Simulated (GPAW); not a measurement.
## A C8 chain between two W chains: relaxation, then transmission at several levels

How well does a C8 chain between two W chains conduct once its atoms have relaxed, and how much do cheaper levels lose?

Main program and level: GPAW 26.7.0; GPAW LCAO, PAW setups; relaxation of the junction within the symmetry of its start, lead ends held, in the first sound run; inputs show where later runs differ.

Most raw output is cut from this account.

## (1) Set-up

The cell holds 24 atoms: 16 W and 8 C. Cell: a = 9.000 Å, b = 9.000 Å, c = 46.186 Å, α = 90.0°, β = 90.0°, γ = 90.0°. Regions: left lead, 8 atoms (8 W); channel, 8 atoms (8 C); right lead, 8 atoms (8 W). Vacuum lies along a and b. The structure is stacked along c, and the current runs across the ab planes.

## (2) Relaxing the atoms

Transmission follows bond lengths closely, so the atoms between the held lead ends are relaxed first, within whatever symmetry the start has.

File run.py:

```python
import json
from ase import Atoms
from ase.constraints import FixAtoms
from ase.optimize import BFGS
from gpaw import GPAW, FermiDirac

device = Atoms(
    ['W', 'W', 'W', 'W', 'W', 'W', 'W', 'W', 'C', 'C', 'C', 'C', 'C', 'C', 'C', 'C', 'W', 'W', 'W', 'W', 'W', 'W', 'W', 'W'],
    positions=[
        [4.50000, 4.50000, 1.12500],
        [4.50000, 4.50000, 3.37500],
        [4.50000, 4.50000, 5.62500],
        [4.50000, 4.50000, 7.87500],
        [4.50000, 4.50000, 10.12500],
        [4.50000, 4.50000, 12.37500],
        [4.50000, 4.50000, 14.62500],
        [4.50000, 4.50000, 16.87500],
        [4.50000, 4.50000, 18.62290],
        [4.50000, 4.50000, 19.85290],
        [4.50000, 4.50000, 21.19290],
        [4.50000, 4.50000, 22.42290],
        [4.50000, 4.50000, 23.76290],
        [4.50000, 4.50000, 24.99290],
        [4.50000, 4.50000, 26.33290],
        [4.50000, 4.50000, 27.56290],
        [4.50000, 4.50000, 29.31080],
        [4.50000, 4.50000, 31.56080],
        [4.50000, 4.50000, 33.81080],
        [4.50000, 4.50000, 36.06080],
        [4.50000, 4.50000, 38.31080],
        [4.50000, 4.50000, 40.56080],
        [4.50000, 4.50000, 42.81080],
        [4.50000, 4.50000, 45.06080]],
    cell=[[9.0, 0.0, 0.0], [0.0, 9.0, 0.0], [0.0, 0.0, 46.1858]],
    pbc=True)

device.set_constraint(FixAtoms([0, 1, 2, 3, 4, 5, 6, 17, 18, 19, 20, 21, 22, 23]))
device.calc = GPAW(mode='lcao', basis='dzp', xc='PBE', h=0.18,
                   kpts={'size': (1, 1, 2), 'gamma': True},
                   symmetry={'tolerance': 1e-3, 'extra_ids': [1, 1, 1, 1, 1, 1, 1, 0, 0, 0, 0, 0, 0, 0, 0, 0, 0, 1, 1, 1, 1, 1, 1, 1]},
                   occupations=FermiDirac(0.1), maxiter=250,
                   mixer=dict(beta=0.1, nmaxold=8, weight=100.0),
                   convergence=dict(density=0.0001), txt='relax.txt')
path = []
opt = BFGS(device, maxstep=0.15)
opt.attach(lambda: path.append((device.get_potential_energy(), device.positions.tolist(), device.get_forces().tolist())))
relaxed = bool(opt.run(fmax=0.05, steps=50))
json.dump(dict(relaxed=relaxed, path=path, positions=device.positions.tolist(), moments=device.get_magnetic_moments().tolist(),
               forces=device.get_forces(apply_constraint=False).tolist()), open('result.json', 'w'))
```

The run is started by

```bash
$ OMP_NUM_THREADS=1 OPENBLAS_NUM_THREADS=1 python run.py
```

It took 26 min on 1 thread of Arm Neoverse V1, shared host; peak memory 2.2 GiB.

The steps of the relaxation:

```tsv
step	energy less that of the first step (eV)	largest force (eV/Å)
1	0.0000	7.2215
2	-0.1572	10.9165
3	-1.3302	1.1598
4	-1.3324	1.0108
5	-1.3385	0.3940
6	-1.3409	0.1563
7	-1.3411	0.0550
8	-1.3413	0.0625
9	-1.3412	0.0272
```

The atoms that moved most (Å):

```tsv
atom	dx	dy	dz	length
W8	0.000	0.000	-0.126	0.126
W17	0.000	0.000	0.126	0.126
C15	0.000	0.000	-0.055	0.055
C10	0.000	0.000	0.055	0.055
C9	0.000	0.000	0.031	0.031
C16	0.000	0.000	-0.031	0.031
C13	0.000	0.000	-0.025	0.025
C12	0.000	0.000	0.025	0.025
```

The relaxation lowered the energy of the cell by 1.34 eV (energies extrapolated to zero smearing; the optimiser's log prints free energies). The largest force left on a free atom is 0.027 eV/Å.

## (3) Double-zeta polarised basis

The script solves lead and junction separately, takes H and S in the orbital basis, and joins semi-infinite leads through their self-energies; the dzp basis is the working standard.

This step: GPAW LCAO, PAW setups; Landauer transmission from Green's functions with principal layers (ASE), zero bias (GPAW 26.7.0).

File run.py:

```python
import json
import numpy as np
from ase import Atoms
from ase.transport.calculators import TransportCalculator
from gpaw import GPAW, FermiDirac
from gpaw.lcao.tools import get_lcao_hamiltonian
from scipy.linalg import eigh

# The junction with lead layers at both ends, along the third cell vector
device = Atoms(
    ['W', 'W', 'W', 'W', 'W', 'W', 'W', 'W', 'C', 'C', 'C', 'C', 'C', 'C', 'C', 'C', 'W', 'W', 'W', 'W', 'W', 'W', 'W', 'W'],
    positions=[
        [4.50000, 4.50000, 1.12500],
        [4.50000, 4.50000, 3.37500],
        [4.50000, 4.50000, 5.62500],
        [4.50000, 4.50000, 7.87500],
        [4.50000, 4.50000, 10.12500],
        [4.50000, 4.50000, 12.37500],
        [4.50000, 4.50000, 14.62500],
        [4.50000, 4.50000, 16.74944],
        [4.50000, 4.50000, 18.65355],
        [4.50000, 4.50000, 19.90793],
        [4.50000, 4.50000, 21.20257],
        [4.50000, 4.50000, 22.44752],
        [4.50000, 4.50000, 23.73828],
        [4.50000, 4.50000, 24.98323],
        [4.50000, 4.50000, 26.27787],
        [4.50000, 4.50000, 27.53225],
        [4.50000, 4.50000, 29.43636],
        [4.50000, 4.50000, 31.56080],
        [4.50000, 4.50000, 33.81080],
        [4.50000, 4.50000, 36.06080],
        [4.50000, 4.50000, 38.31080],
        [4.50000, 4.50000, 40.56080],
        [4.50000, 4.50000, 42.81080],
        [4.50000, 4.50000, 45.06080]],
    cell=[[9.0, 0.0, 0.0], [0.0, 9.0, 0.0], [0.0, 0.0, 46.1858]],
    pbc=True)

# One principal layer of the lead: the first 5 atoms of the device
lead = Atoms(
    ['W', 'W', 'W', 'W', 'W'],
    positions=[
        [4.50000, 4.50000, 1.12500],
        [4.50000, 4.50000, 3.37500],
        [4.50000, 4.50000, 5.62500],
        [4.50000, 4.50000, 7.87500],
        [4.50000, 4.50000, 10.12500]],
    cell=[[9.0, 0.0, 0.0], [0.0, 9.0, 0.0], [0.0, 0.0, 11.25]],
    pbc=True)

settings = dict(mode='lcao', basis='dzp', xc='PBE', h=0.2,
                occupations=FermiDirac(0.1), maxiter=250,
                mixer=dict(beta=0.1, nmaxold=8, weight=100.0),
                convergence=dict(density=0.0001))
energies = np.arange(-2, 2 + 1e-9, 0.025)
eta = 0.0001
n1, n2 = 1, 1
# k and -k transmit alike, so half of the mesh across the current serves
mesh = [(i, j) for i in range(n1) for j in range(n2) if (i, j) <= (-i % n1, -j % n2)]
weights = np.array([1 if (i, j) == (-i % n1, -j % n2) else 2 for i, j in mesh]) / (n1 * n2)

# [... helper functions left out ...]
fermi_lead = ground_state(lead, (1, 1, 10), 'lead.txt')
fermi_device = ground_state(device, (1, 1, 2), 'device.txt')
# [... loop over the mesh left out, but for ...]
        # Shift the lead onto the potential of the device's first layer
        shift = ((H[:, 0, 0] - H0[:, 0, 0]) / S0[0, 0]).real.mean()
# [...]
kT = 8.617333e-5 * 300
bias = [0.1, 0.2, 0.5, 1.0, 1.5, 2.0]
# [... integrals and printing left out ...]
```

Run time: 5.9 min. Hardware: 1 thread; peak memory 1.7 GiB.

Numbers from this step:

- conductance: 0.7799 G₀
- largest coupling past the next principal layer: 7.88e-6 eV
- largest misfit of the first principal layer: 0.1583 eV
- shift that aligns the lead: -0.02874 eV
- basis functions of the junction: 568
- basis functions of a principal layer: 145
- transmission at the Fermi level (one spin): 0.7793

One spin. The transmission, zone mean by energy, zero at the Fermi level:

```tsv
energy (eV)	transmission, zone mean
-2.000	1.05
-1.800	1.20
-1.600	1.53
-1.400	1.95
-1.325	2.00
-1.200	1.79
-1.000	1.19
-0.800	0.828
-0.600	0.684
-0.400	0.660
-0.200	0.702
0.000	0.779
0.200	0.881
0.400	1.03
0.600	1.28
0.800	1.64
1.000	1.96
1.075	2.00
1.200	1.91
1.400	1.57
1.600	1.13
1.800	1.7e-7
2.000	1.7e-7
```

Not self-consistent under bias; the bias window is split evenly. The current through one cell, from the zero-bias transmission by bias:

```tsv
bias (V)	current through one cell, from the zero-bias transmission (μA)
0.100	6.04
0.200	12.1
0.500	30.5
1.000	63.1
1.500	102
2.000	155
```

Transmission of the three most open eigenchannels against energy, zero at the Fermi level:

```tsv
energy (eV)	channel 1	channel 2	channel 3
-2.000	0.524	0.524	4.9e-7
-1.800	0.601	0.601	4.3e-7
-1.600	0.765	0.765	3.9e-7
-1.400	0.976	0.976	3.5e-7
-1.200	0.894	0.894	3.2e-7
-1.000	0.596	0.596	2.9e-7
-0.800	0.414	0.414	2.7e-7
-0.600	0.342	0.342	2.6e-7
-0.400	0.330	0.330	2.5e-7
-0.200	0.351	0.351	2.5e-7
0.000	0.390	0.390	2.3e-7
0.200	0.441	0.441	2.2e-7
0.400	0.515	0.515	2.0e-7
0.600	0.638	0.638	1.9e-7
0.800	0.822	0.822	1.8e-7
1.000	0.982	0.982	1.7e-7
1.200	0.956	0.956	1.6e-7
1.400	0.786	0.786	1.6e-7
1.600	0.564	0.564	1.7e-7
1.800	1.7e-7	3.3e-11	0
```

Couplings past the next layer reach 7.9e-6 eV, small enough to drop; the matrix elements of the cell's first layer differ from the bulk lead's by up to 0.16 eV. That layer keeps its own values in the calculation, and only beyond it is the lead taken as perfect. The Fermi levels of lead and junction count from different zeros of potential, one for each periodic cell; with both set to zero, the small remaining shift is what aligns them. Without spin-orbit coupling, which is large for these atoms, channel counts and T are those of the scalar-relativistic bands. By hand: G = 0.7799 × 77.48 μS = 60.4 μS, a resistance of 16.5 kΩ; at 0.1 V a linear junction would pass 6.04 μA, and the integral over the bias window gives 6.04 μA.

## (4) Single-zeta polarised basis

One radial function a shell plus polarisation makes the matrices smaller; the question is what that costs.

Changes to run.py since step 3:

```diff
@@ -51,3 +51,3 @@
 
-settings = dict(mode='lcao', basis='dzp', xc='PBE', h=0.2,
+settings = dict(mode='lcao', basis='szp(dzp)', xc='PBE', h=0.2,
                 occupations=FermiDirac(0.1), maxiter=250,
```

Wall time 2.7 min (1 thread); peak memory 1.6 GiB.

This step gave:

```yaml
conductance: 0.8156 G₀
largest_misfit_of_the_first_principal_layer: 0.1381 eV
shift_that_aligns_the_lead: -0.02082 eV
basis_functions_of_the_junction: 328
basis_functions_of_a_principal_layer: 80
transmission_at_the_fermi_level_one_spin: 0.8148
open_channels_of_the_lead_at_the_fermi_level_one_spin: 6
```

One spin. The transmission, zone mean by energy, zero at the Fermi level:

energy (eV), transmission, zone mean and a bar:
```
   -2.000       1.03 ###############
   -1.900       1.12 #################
   -1.800       1.24 ###################
   -1.700       1.43 #####################
   -1.600       1.66 #########################
   -1.500       1.89 ############################
   -1.400       2.00 ##############################
   -1.300       1.87 ############################
   -1.200       1.56 #######################
   -1.100       1.23 ###################
   -1.000       0.98 ###############
   -0.900       0.81 ############
   -0.800       0.70 ###########
   -0.700       0.64 ##########
   -0.600       0.61 #########
   -0.500       0.61 #########
   -0.400       0.63 #########
   -0.300       0.66 ##########
   -0.200       0.70 ###########
   -0.100       0.75 ###########
    0.000       0.81 ############
    0.100       0.88 #############
    0.200       0.96 ##############
    0.300       1.05 ################
    0.400       1.16 #################
    0.500       1.30 ####################
    0.600       1.47 ######################
    0.700       1.65 #########################
    0.800       1.83 ############################
    0.900       1.96 #############################
    1.000       2.00 ##############################
    1.100       1.94 #############################
    1.200       1.82 ###########################
    1.300       1.68 #########################
    1.400       1.55 #######################
    1.500       1.46 ######################
    1.600       1.42 #####################
    1.700       1.13 #################
    1.800       0.00 
    1.900       0.00 
    2.000       0.00
```

Crossings of the lead's bands, unfolded to its shortest repeat. Table of open channels, zone mean by energy, zero at the Fermi level:

```tsv
energy (eV)	open channels, zone mean
-2.000	4
-1.900	4
-1.800	4
-1.700	4
-1.600	4
-1.500	4
-1.400	4
-1.300	4
-1.200	4
-1.100	4
-1.000	4
-0.900	2
-0.800	4
-0.700	6
-0.600	6
-0.500	6
-0.400	6
-0.300	6
-0.200	6
-0.100	6
0.000	6
0.100	6
0.200	6
0.300	6
0.400	6
0.500	6
0.600	6
0.700	6
0.800	6
0.900	6
1.000	6
1.100	6
1.200	6
1.300	6
1.400	6
1.500	6
1.600	6
1.700	6
1.800	4
1.900	2
2.000	2
```

Not self-consistent under bias; the bias window is split evenly. Current through one cell, from the zero-bias transmission against bias:

```tsv
bias (V)	current through one cell, from the zero-bias transmission (μA)
0.100	6.32
0.200	12.7
0.500	31.9
1.000	66.4
1.500	108
2.000	160
```

Transmission of the three most open eigenchannels against energy, zero at the Fermi level:

```tsv
energy (eV)	channel 1	channel 2	channel 3
-2.000	0.515	0.515	4.9e-9
-1.900	0.558	0.558	4.5e-9
-1.800	0.622	0.622	4.0e-9
-1.700	0.713	0.713	3.5e-9
-1.600	0.828	0.828	3.0e-9
-1.500	0.945	0.945	2.6e-9
-1.400	0.998	0.998	2.3e-9
-1.300	0.933	0.933	2.0e-9
-1.200	0.779	0.779	1.7e-9
-1.100	0.617	0.617	1.4e-9
-1.000	0.492	0.492	1.2e-9
-0.900	0.406	0.406	1.0e-9
-0.800	0.352	0.352	8.4e-10
-0.700	0.322	0.322	6.9e-10
-0.600	0.307	0.307	5.8e-10
-0.500	0.305	0.305	5.0e-10
-0.400	0.313	0.313	4.3e-10
-0.300	0.329	0.329	5.6e-10
-0.200	0.351	0.351	7.4e-10
-0.100	0.377	0.377	9.8e-10
0.000	0.407	0.407	1.3e-9
0.100	0.441	0.441	1.6e-9
0.200	0.480	0.480	2.0e-9
0.300	0.525	0.525	2.5e-9
0.400	0.581	0.581	3.0e-9
0.500	0.650	0.650	3.6e-9
0.600	0.733	0.733	4.2e-9
0.700	0.826	0.826	4.9e-9
0.800	0.916	0.916	5.7e-9
0.900	0.979	0.979	6.4e-9
1.000	0.998	0.998	7.3e-9
1.100	0.970	0.970	8.2e-9
1.200	0.911	0.911	9.3e-9
1.300	0.841	0.841	1.1e-8
1.400	0.774	0.774	1.2e-8
1.500	0.728	0.728	1.4e-8
1.600	0.708	0.708	1.6e-8
1.700	0.563	0.563	1.8e-8
1.800	2.0e-8	4.0e-10	4.0e-10
1.900	2.3e-8	3.2e-11	0
```

The conductance, 0.816 G₀, lies 4.6 % above that of the dzp run.

## (5) GPAW, sz: basis = "sz(dzp)"

The minimal basis is the cheapest rung: no second zeta and no polarisation.

Changes to run.py since step 4:

```diff
@@ -51,3 +51,3 @@
 
-settings = dict(mode='lcao', basis='szp(dzp)', xc='PBE', h=0.2,
+settings = dict(mode='lcao', basis='sz(dzp)', xc='PBE', h=0.2,
                 occupations=FermiDirac(0.1), maxiter=250,
```

Wall time 2 min (1 thread); peak memory 1.5 GiB.

Numbers from this step:

| Quantity | Value |
| --- | --- |
| conductance | 0.7842 G₀ |
| thermopower | -6.725 μV/K |
| largest misfit of the first principal layer | 0.1330 eV |
| shift that aligns the lead | -0.02057 eV |
| basis functions of the junction | 240 |
| basis functions of a principal layer | 65 |
| transmission at the Fermi level (one spin) | 0.7834 |

One spin. The transmission, zone mean by energy, zero at the Fermi level:

```tsv
energy (eV)	transmission, zone mean
-2.000	1.17
-1.900	1.33
-1.800	1.53
-1.700	1.76
-1.600	1.95
-1.525	2.00
-1.500	1.98
-1.400	1.79
-1.300	1.46
-1.200	1.14
-1.100	0.894
-1.000	0.729
-0.900	0.623
-0.800	0.561
-0.700	0.530
-0.600	0.522
-0.500	0.533
-0.400	0.561
-0.300	0.602
-0.200	0.654
-0.100	0.715
0.000	0.783
0.100	0.859
0.200	0.941
0.300	1.04
0.400	1.15
0.500	1.29
0.600	1.46
0.700	1.64
0.800	1.82
0.900	1.95
1.000	2.00
1.100	1.95
1.200	1.84
1.300	1.71
1.400	1.58
1.500	1.48
1.600	1.44
1.700	1.44
1.800	1.9e-5
1.900	5.8e-9
2.000	7.0e-9
```

The conductance, 0.784 G₀, lies 0.5 % above that of the dzp run.

## (6) RPBE in the dzp basis: xc = "RPBE"

Back in the dzp basis, the functional changes from PBE to RPBE, to set the spread between functionals beside that between bases.

Changes to run.py since step 5:

```diff
@@ -51,3 +51,3 @@
 
-settings = dict(mode='lcao', basis='sz(dzp)', xc='PBE', h=0.2,
+settings = dict(mode='lcao', basis='dzp', xc='RPBE', h=0.2,
                 occupations=FermiDirac(0.1), maxiter=250,
```

The job ended after 6.6 min (1 thread; peak memory 1.7 GiB).

Numbers from this step:

| Quantity | Value |
| --- | --- |
| conductance | 0.7681 G₀ |
| largest coupling past the next principal layer | 7.82e-6 eV |
| largest misfit of the first principal layer | 0.1563 eV |
| shift that aligns the lead | -0.02785 eV |
| basis functions of the junction | 568 |
| basis functions of a principal layer | 145 |
| transmission at the Fermi level (one spin) | 0.7675 |

The conductance, 0.768 G₀, lies 1.5 % below that of the dzp run.

(Continued in part 2 of 2.)

[Logs are printed without paths, hosts, clocks, repeated set-up lines and the standing remarks that a program may print on its own settings, such as how far it seeks lower states.]

[Hosts, paths, dates, database ids (printed as entryN), source tags and the programs' standing remarks are cut or masked in the printed files.]
